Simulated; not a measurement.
# Puckered SnSe bilayer (AB) in a perpendicular field, part 4 of 5

What dipole does a perpendicular field induce in the puckered SnSe bilayer (AB), and does the gap follow? A positive field points along +c.

Plane-wave DFT, PBE-D3(BJ), built-in PAW (the session's first sound run).

So far, gap along the path (eV): step 3 (atoms held, field 0, start network) 0.893; step 5 (field -0.1 V/Å) 0.891; step 6 (field 0.2 V/Å) 0.887; step 7 (field -0.2 V/Å) 0.887; step 8 (field 0.35 V/Å) 0.876.

### 12. Response, atoms relaxed

This step: plane-wave DFT, PBE-D3(BJ), built-in PAW; response to a field along the normal, atoms relaxed.

The same analysis on the two relaxed runs holds the ionic part too; their mesh is coarser, so small differences from the held value can come from that.

This step gave:

```
equivalent conductor thickness p/(ε₀AE) : 11.29 Å
distance between the outer atoms        : 8.662 Å
```

The dipole of the cell by applied field:

```
applied field (V/Å)  dipole of the cell (e·Å)
            -0.1000                    -0.116
             0.1000                     0.116
```

The local field over applied field oscillates, so the rows of the table below give means over windows of 1 Å about each position, cut where the curve ends. Its maxima inside the range that stand out by 2 % of the span (Å: value): 9.9: 0.0645, 11.1: 0.0550, 12.6: 0.0853, 14.1: 0.0853, 15.6: 0.0550, 16.7: 0.0645. Its minima: 9.3: -0.00408, 10.5: -0.0339, 11.6: -0.0253, 13.3: 6.0e-4, 15.1: -0.0253, 16.1: -0.0339, 17.3: -0.00408.

Local field over the applied field, running mean. From the potentials at -0.1 and 0.1 V/Å; running mean over 2.5 Å. The local field over applied field by z; means over each step:

```
z (Å)  local field over applied field
    4                           0.999
    5                           0.992
    6                           0.945
    7                           0.714
    8                           0.362
    9                          0.0712
   10                          0.0221
   11                          0.0172
   12                          0.0248
   13                          0.0403
   14                          0.0579
   15                         0.00882
   16                         0.00839
   17                          0.0289
   18                           0.153
   19                           0.469
   20                           0.831
   21                           0.970
   22                           0.996
```

Electrons, planar mean, per unit field. The induced electron density by z:

```
z (Å)  induced electron density (e/Å³ per V/Å)
  4.0                                   3.6e-6
  4.5                                   1.0e-5
  5.0                                   3.1e-5
  5.5                                   8.9e-5
  6.0                                   2.4e-4
  6.5                                   6.0e-4
  7.0                                  0.00139
  7.5                                  0.00263
  8.0                                  0.00282
  8.5                                 -0.00601
  9.0                                   0.0373
  9.5                                  -0.0230
 10.0                                 -0.00191
 10.5                                  -1.5e-4
 11.0                                  0.00249
 11.5                                   0.0174
 12.0                                  -0.0309
 12.5                                  0.00771
 13.0                                  -3.4e-4
 13.5                                   3.1e-4
 14.0                                 -0.00345
 14.5                                  0.00461
 15.0                                  0.00755
 15.5                                 -0.00754
 16.0                                  -4.9e-4
 16.5                                  0.00118
 17.0                                   0.0138
 17.5                                  -0.0249
 18.0                                  0.00167
 18.5                                 -0.00118
 19.0                                 -0.00299
 19.5                                 -0.00177
 20.0                                  -8.0e-4
 20.5                                  -3.3e-4
 21.0                                  -1.2e-4
 21.5                                  -4.4e-5
 22.0                                  -1.5e-5
 22.5                                  -4.7e-6
```

The induced dipole is that of a conductor 11.29 Å thick.

### 13. Same geometry, cutoff 420 eV, functional LDA

This step: plane-wave DFT, LDA, built-in PAW.

The geometry is kept and the functional is LDA; other changes against the main runs: SCF threshold 1.0e-10 → 1.0e-09 eV, k-mesh 10×10×1 → 6×6×1 and no dispersion term, which doesn't act on the electrons.

input.yaml reads:

```yaml
crystal:
  lattice:
    - [4.3920408473, 0.0, 0.0]
    - [0.0, 4.2405261388, 0.0]
    - [0.0, 0.0, 26.6627953987]
  atoms:
    - { symbol: Sn, position: [0.0319653485, 0.0, 0.3375490028] }
    - { symbol: Se, position: [0.4662769914, 0.5, 0.3454657615] }
    - { symbol: Se, position: [0.9676376701, 0.0, 0.4392954106] }
    - { symbol: Sn, position: [0.53411999, 0.5, 0.4475310037] }
    - { symbol: Sn, position: [0.03411999, 0.5, 0.5524689963] }
    - { symbol: Se, position: [0.4676376701, 0.0, 0.5607045894] }
    - { symbol: Se, position: [0.9662769914, 0.5, 0.6545342385] }
    - { symbol: Sn, position: [0.5319653485, 0.0, 0.6624509972] }
kpoints:
  mp_grid: { grid: [6, 6, 1] }
hamiltonian:
  xc: lda
scf:
  occupations: { method: fermi_dirac, width: 0.02585 }
  convergence: { dr2_threshold: 1.0e-09 }
efield:
  axis: 3
  dipole_correction: true
  ramp_position: 0.9659
  ramp_width: 0.0683
  amplitude: 0.1
output:
  write_potential: true
  write_density: true
  volumetric_format: npy
```

The run is started by

```
$ dft run input.yaml --threads 4 --pin off --max-ram 12288MiB --backend cpu --events-out ev --progress --plain --runs-dir out
```

Numbers of over 12 decimals in the logs are rounded to 6 here.

What it wrote:

```text
[...]
Crystal: 8 atoms, lattice volume = 496.583 Å³
Basis set: ecut = 420 eV, 9693 PW (Γ)
Bands: 72, of which v1, the nominal top of the filled ones, is band 60 counted from 1 (59 counted from 0)
Symmetry: 2 space group operations
k-points: 16 of 36 (time reversal used)
[...]
SCF iter  13: F=-45053.931014 eV  HF=-45053.931014 eV  |F-HF|=8.00e-11  |Δ(HF+E_count)|=  1.96e-10  Δρ=1.57e-7  dr2=1.92e-10  ethr=1.00e-12  p=0.112 e·Å  D=4.10e-2 V/Å  ΔV_dip=-1.09 eV  dr2_dipole=5.92e-12  V_vac-E_F(+/−)=4.89/3.57 eV  ⟨swp⟩=10.5  Hψ=4602  notcnv=0
SCF 1 converged in 13 iterations: F = -45053.931014 eV  dr2 = 1.92e-10
[...]
SCF converged after 13 iterations
Free energy (F): -45053.931014 eV
[...]
Internal energy: -45053.931014 eV  (E = F + TS)
E sigma→0 (E₀):  -45053.931014 eV
Fermi energy:    1.429176 eV
Dipole field:    D = 0.040970 V/Å  (p = 0.112435 e·Å, saw-weighted, corrected)
Work function:   not extracted (applied field tilts the vacuum); planar V_es + V_field profile in the machine report
[...]
--- Band table (eV; the first three rows and the last of 16) ---
  k-point 0: bands = [... 56 lower, -0.6007, -0.5879, 0.5614, 0.6571, 2.0497, 3.6736, 3.9456, 4.1879, ... 8 higher]
  k-point 1: bands = [... 56 lower, -0.3122, -0.2489, 0.4962, 0.5412, 2.1775, 3.5980, 3.6895, 3.8279, ... 8 higher]
  k-point 2: bands = [... 56 lower, 0.0200, 0.1806, 0.5053, 0.6428, 2.2215, 2.4483, 2.7050, 2.8063, ... 8 higher]
  k-point 15: bands = [... 56 lower, -0.6353, -0.5981, -0.5540, -0.5194, 3.8642, 3.8885, 4.0171, 4.0804, ... 8 higher]
```

Elapsed: 11 s, on 4 threads of Intel Xeon 6975P-C (Granite Rapids), shared host; peak memory 1.4 GiB; 43 s of CPU time.

This step gave:

| Quantity | Value |
| --- | --- |
| dipole along the normal | 0.1124 e·Å |

The dipole is 0.112 e·Å.

### 14. Same geometry, cutoff 420 eV, functional LDA (run 2)

The same run in the opposite field.

input.yaml: that of step 13 with these lines changed.

```diff
@@ -26,3 +26,3 @@
   ramp_width: 0.0683
-  amplitude: 0.1
+  amplitude: -0.1
 output:
```

What it wrote:

```text
[...]
Crystal: 8 atoms, lattice volume = 496.583 Å³
Basis set: ecut = 420 eV, 9693 PW (Γ)
Bands: 72, of which v1, the nominal top of the filled ones, is band 60 counted from 1 (59 counted from 0)
Symmetry: 2 space group operations
k-points: 16 of 36 (time reversal used)
[...]
k-point 0: bands = [... 56 lower, -0.6005, -0.5877, 0.5616, 0.6572, 2.0499, 3.6738, 3.9457, 4.1881, ... 8 higher]
  k-point 1: bands = [... 56 lower, -0.3120, -0.2488, 0.4964, 0.5413, 2.1777, 3.5981, 3.6897, 3.8281, ... 8 higher]
  k-point 2: bands = [... 56 lower, 0.0202, 0.1808, 0.5055, 0.6429, 2.2217, 2.4485, 2.7051, 2.8065, ... 8 higher]
  k-point 15: bands = [... 56 lower, -0.6352, -0.5980, -0.5539, -0.5192, 3.8644, 3.8886, 4.0173, 4.0805, ... 8 higher]
[key lines of the parts left out:]
SCF converged after 13 iterations
Free energy (F): -45053.931014 eV
Fermi energy:    1.429333 eV
Dipole field:    D = -0.040970 V/Å  (p = -0.112434 e·Å, saw-weighted, corrected)
```

Run time: 11 s. Hardware: 4 threads; peak memory 1.4 GiB.

The dipole is -0.112 e·Å.

### 15. Response at this level

This step: plane-wave DFT, LDA, built-in PAW; response to a field along the normal, atoms held.

The two signs of the field give the slope at this level.

Numbers from this step:

```yaml
equivalent_conductor_thickness_p_eps_0ae: 10.92 Å
distance_between_the_outer_atoms: 8.663 Å
```

The induced dipole is that of a conductor 10.92 Å thick.

### 16. Same geometry, cutoff 420 eV, functional PBE

This step: plane-wave DFT, PBE, built-in PAW.

The geometry is kept and the functional is PBE; other changes against the main runs: SCF threshold 1.0e-10 → 1.0e-09 eV, k-mesh 10×10×1 → 6×6×1 and no dispersion term, which doesn't act on the electrons.

input.yaml: that of step 14 with these lines changed.

```diff
@@ -17,3 +17,3 @@
 hamiltonian:
-  xc: lda
+  xc: pbe
 scf:
@@ -26,3 +26,3 @@
   ramp_width: 0.0683
-  amplitude: -0.1
+  amplitude: 0.1
 output:
```

What it wrote:

```text
[...]
Crystal: 8 atoms, lattice volume = 496.583 Å³
Basis set: ecut = 420 eV, 9693 PW (Γ)
Bands: 72, of which v1, the nominal top of the filled ones, is band 60 counted from 1 (59 counted from 0)
Symmetry: 2 space group operations
k-points: 16 of 36 (time reversal used)
[...]
k-point 0: bands = [... 56 lower, -0.3352, -0.3266, 0.8424, 0.9421, 2.3993, 3.9745, 4.2800, 4.5152, ... 8 higher]
  k-point 1: bands = [... 56 lower, -0.0177, 0.0533, 0.7808, 0.8242, 2.5311, 3.9378, 4.0409, 4.1486, ... 8 higher]
  k-point 2: bands = [... 56 lower, 0.3290, 0.4982, 0.8133, 0.9495, 2.5939, 2.8157, 3.0652, 3.1581, ... 8 higher]
  k-point 15: bands = [... 56 lower, -0.3566, -0.3183, -0.2699, -0.2351, 4.2040, 4.2279, 4.3595, 4.4249, ... 8 higher]
[key lines of the parts left out:]
SCF converged after 13 iterations
Free energy (F): -45976.437241 eV
Fermi energy:    1.768560 eV
Dipole field:    D = 0.041051 V/Å  (p = 0.112657 e·Å, saw-weighted, corrected)
```

Elapsed: 11 s, on 4 threads; peak memory 1.4 GiB; 42 s of CPU time.

The dipole is 0.113 e·Å.

### 17. Same geometry, cutoff 420 eV, functional PBE (run 2)

The same run in the opposite field.

input.yaml: that of step 16 with these lines changed.

```diff
@@ -26,3 +26,3 @@
   ramp_width: 0.0683
-  amplitude: 0.1
+  amplitude: -0.1
 output:
```

What it wrote:

```text
[...]
Crystal: 8 atoms, lattice volume = 496.583 Å³
Basis set: ecut = 420 eV, 9693 PW (Γ)
Bands: 72, of which v1, the nominal top of the filled ones, is band 60 counted from 1 (59 counted from 0)
Symmetry: 2 space group operations
k-points: 16 of 36 (time reversal used)
[...]
k-point 0: bands = [... 56 lower, -0.3350, -0.3264, 0.8425, 0.9422, 2.3994, 3.9747, 4.2802, 4.5154, ... 8 higher]
  k-point 1: bands = [... 56 lower, -0.0175, 0.0534, 0.7810, 0.8244, 2.5313, 3.9380, 4.0410, 4.1488, ... 8 higher]
  k-point 2: bands = [... 56 lower, 0.3292, 0.4984, 0.8135, 0.9497, 2.5941, 2.8158, 3.0653, 3.1582, ... 8 higher]
  k-point 15: bands = [... 56 lower, -0.3564, -0.3181, -0.2697, -0.2350, 4.2041, 4.2280, 4.3596, 4.4250, ... 8 higher]
[key lines of the parts left out:]
SCF converged after 13 iterations
Free energy (F): -45976.437241 eV
Fermi energy:    1.768717 eV
Dipole field:    D = -0.041051 V/Å  (p = -0.112656 e·Å, saw-weighted, corrected)
```

Wall time 11 s (4 threads); peak memory 1.4 GiB; 41 s of CPU time.

The dipole is -0.113 e·Å.

### 18. Response at this level

This step: plane-wave DFT, PBE, built-in PAW; response to a field along the normal, atoms held.

The induced dipole is that of a conductor 10.95 Å thick.

### 19. Same geometry, cutoff 500 eV, functional r2SCAN

This step: plane-wave DFT, r2SCAN, built-in PAW.

The geometry is kept and the functional is r2SCAN; other changes against the main runs: SCF threshold 1.0e-10 → 1.0e-09 eV, cutoff 420 → 500, k-mesh 10×10×1 → 6×6×1 and no dispersion term, which doesn't act on the electrons.

input.yaml: that of step 17 with these lines changed.

```diff
@@ -17,3 +17,3 @@
 hamiltonian:
-  xc: pbe
+  xc: r2scan
 scf:
@@ -26,3 +26,3 @@
   ramp_width: 0.0683
-  amplitude: -0.1
+  amplitude: 0.1
 output:
```

What it wrote:

```text
[...]
Crystal: 8 atoms, lattice volume = 496.583 Å³
Basis set: ecut = 500 eV, 12579 PW (Γ), exchange–correlation on 144×128×800 points (64 copies of the dense FFT grid, shifted against one another)
Bands: 72, of which v1, the nominal top of the filled ones, is band 60 counted from 1 (59 counted from 0)
Symmetry: 2 space group operations
k-points: 16 of 36 (time reversal used)
[...]
k-point 0: bands = [... 56 lower, -0.6665, -0.6589, 0.6012, 0.7082, 2.4403, 4.1113, 4.3933, 4.6710, ... 8 higher]
  k-point 1: bands = [... 56 lower, -0.2675, -0.1897, 0.5367, 0.5851, 2.5856, 4.0103, 4.1366, 4.2486, ... 8 higher]
  k-point 2: bands = [... 56 lower, 0.1296, 0.3071, 0.6128, 0.7419, 2.6909, 2.8727, 3.1489, 3.2033, ... 8 higher]
  k-point 15: bands = [... 56 lower, -0.6617, -0.6177, -0.5646, -0.5261, 4.3021, 4.3284, 4.4630, 4.5359, ... 8 higher]
[key lines of the parts left out:]
SCF converged after 13 iterations
Free energy (F): -46070.307335 eV
Fermi energy:    1.718114 eV
Dipole field:    D = 0.040632 V/Å  (p = 0.111505 e·Å, saw-weighted, corrected)
```

It took 21 s on 4 threads; peak memory 2.4 GiB; 83 s of CPU time.

The dipole is 0.112 e·Å.

### 20. Same geometry, cutoff 500 eV, functional r2SCAN (run 2)

The same run in the opposite field.

input.yaml: that of step 19 with these lines changed.

```diff
@@ -26,3 +26,3 @@
   ramp_width: 0.0683
-  amplitude: 0.1
+  amplitude: -0.1
 output:
```

What it wrote:

```text
[...]
Crystal: 8 atoms, lattice volume = 496.583 Å³
Basis set: ecut = 500 eV, 12579 PW (Γ), exchange–correlation on 144×128×800 points (64 copies of the dense FFT grid, shifted against one another)
Bands: 72, of which v1, the nominal top of the filled ones, is band 60 counted from 1 (59 counted from 0)
Symmetry: 2 space group operations
k-points: 16 of 36 (time reversal used)
[...]
k-point 0: bands = [... 56 lower, -0.6663, -0.6587, 0.6014, 0.7083, 2.4404, 4.1115, 4.3935, 4.6712, ... 8 higher]
  k-point 1: bands = [... 56 lower, -0.2673, -0.1896, 0.5368, 0.5853, 2.5858, 4.0105, 4.1367, 4.2487, ... 8 higher]
  k-point 2: bands = [... 56 lower, 0.1298, 0.3072, 0.6129, 0.7421, 2.6911, 2.8729, 3.1490, 3.2034, ... 8 higher]
  k-point 15: bands = [... 56 lower, -0.6615, -0.6175, -0.5644, -0.5259, 4.3023, 4.3285, 4.4632, 4.5360, ... 8 higher]
[key lines of the parts left out:]
SCF converged after 13 iterations
Free energy (F): -46070.307335 eV
Fermi energy:    1.718271 eV
Dipole field:    D = -0.040631 V/Å  (p = -0.111502 e·Å, saw-weighted, corrected)
```

The job ended after 21 s (4 threads; peak memory 2.4 GiB).

The dipole is -0.112 e·Å.

### 21. Response at this level

This step: plane-wave DFT, r2SCAN, built-in PAW; response to a field along the normal, atoms held.

The induced dipole is that of a conductor 10.83 Å thick.

### 22. Same geometry, cutoff 420 eV, functional HSE06

This step: plane-wave DFT, HSE06, built-in PAW.

The geometry is kept and the functional is HSE06; other changes against the main runs: SCF threshold 1.0e-10 → 1.0e-09 eV, k-mesh 10×10×1 → 6×6×1 and no dispersion term, which doesn't act on the electrons.

input.yaml: that of step 20 with these lines changed.

```diff
@@ -17,3 +17,3 @@
 hamiltonian:
-  xc: r2scan
+  xc: hse06
 scf:
@@ -26,3 +26,3 @@
   ramp_width: 0.0683
-  amplitude: -0.1
+  amplitude: 0.1
 output:
```

What it wrote:

```text
[...]
Crystal: 8 atoms, lattice volume = 496.583 Å³
Basis set: ecut = 420 eV, 9693 PW (Γ)
Bands: 72, of which v1, the nominal top of the filled ones, is band 60 counted from 1 (59 counted from 0)
Symmetry: 2 space group operations
k-points: 16 of 36 (time reversal used)
[...]
k-point 1: bands = [... 56 lower, -0.4817, -0.3850, 0.3505, 0.3977, 2.7259, 4.2105, 4.3145, 4.4206, ... 1 higher]
  k-point 2: bands = [... 56 lower, -0.0728, 0.1257, 0.4622, 0.6016, 2.7736, 3.0015, 3.3063, 3.3605, ... 1 higher]
  k-point 15: bands = [... 56 lower, -0.9175, -0.8740, -0.8214, -0.7818, 4.4875, 4.5142, 4.6748, 4.7481, ... 1 higher]
  guard bands above this table: 7 of the run's 72 bands. The solve was not asked for them (output.publish_guard_bands: true or output.eigenvalues: true publishes all)
[key lines of the parts left out:]
Free energy (F): -45998.621242 eV
Fermi energy:    1.696526 eV
Dipole field:    D = 0.040676 V/Å  (p = 0.111626 e·Å, saw-weighted, corrected)
```

It took 3.3 min on 4 threads; peak memory 10 GiB.

The dipole is 0.112 e·Å.

### 23. Same geometry, cutoff 420 eV, functional HSE06 (run 2)

The same run in the opposite field.

input.yaml: that of step 22 with these lines changed.

```diff
@@ -26,3 +26,3 @@
   ramp_width: 0.0683
-  amplitude: 0.1
+  amplitude: -0.1
 output:
```

What it wrote:

```text
[...]
Crystal: 8 atoms, lattice volume = 496.583 Å³
Basis set: ecut = 420 eV, 9693 PW (Γ)
Bands: 72, of which v1, the nominal top of the filled ones, is band 60 counted from 1 (59 counted from 0)
Symmetry: 2 space group operations
k-points: 16 of 36 (time reversal used)
[...]
--- Band table (eV; the first three rows and the last of 16) ---
  k-point 0: bands = [... 56 lower, -0.9131, -0.8995, 0.4097, 0.5290, 2.5734, 4.2137, 4.5286, 4.7365, ... 1 higher]
  k-point 1: bands = [... 56 lower, -0.4815, -0.3849, 0.3507, 0.3979, 2.7261, 4.2106, 4.3147, 4.4207, ... 1 higher]
  k-point 2: bands = [... 56 lower, -0.0726, 0.1259, 0.4623, 0.6017, 2.7737, 3.0017, 3.3064, 3.3607, ... 1 higher]
  k-point 15: bands = [... 56 lower, -0.9174, -0.8738, -0.8212, -0.7816, 4.4876, 4.5143, 4.6750, 4.7483, ... 1 higher]
[...]
[key lines of the parts left out:]
Free energy (F): -45998.621242 eV
Fermi energy:    1.696680 eV
Dipole field:    D = -0.040675 V/Å  (p = -0.111625 e·Å, saw-weighted, corrected)
```

Elapsed: 4 min, on 4 threads; peak memory 10 GiB.

The dipole is -0.112 e·Å.

### 24. Side by side

Times are for 4 threads of Intel Xeon 6975P-C (Granite Rapids), shared host. The runs compared:

```
no.  functional     field  dipole along the normal (e·Å)     time  memory (GiB)
  1         lda   0.1 V/Å                         0.1124     11 s           1.4
  2         lda  -0.1 V/Å                        -0.1124     11 s           1.4
  3         pbe   0.1 V/Å                         0.1127     11 s           1.4
  4         pbe  -0.1 V/Å                        -0.1127     11 s           1.4
  5      r2scan   0.1 V/Å                         0.1115     21 s           2.4
  6      r2scan  -0.1 V/Å                        -0.1115     21 s           2.4
  7       hse06   0.1 V/Å                         0.1116  3.3 min            10
  8       hse06  -0.1 V/Å                        -0.1116    4 min            10
```

### 25. Response at this level

This step: plane-wave DFT, HSE06, built-in PAW; response to a field along the normal, atoms held.

The induced dipole is that of a conductor 10.85 Å thick.

(Part 4 of 5 ends here.)

[Logs are printed without paths, hosts, clocks, repeated set-up lines and the standing remarks that a program may print on its own settings, such as how far it seeks lower states.]

[Hosts, paths, dates, database ids (printed as entryN), source tags and the programs' standing remarks are cut or masked in the printed files.]

[Maps of the electrostatic potential energy from the program leave out the sawtooth potential of an applied field or a dipole correction, so their vacuum need not be flat; planar profiles and work functions include it.]
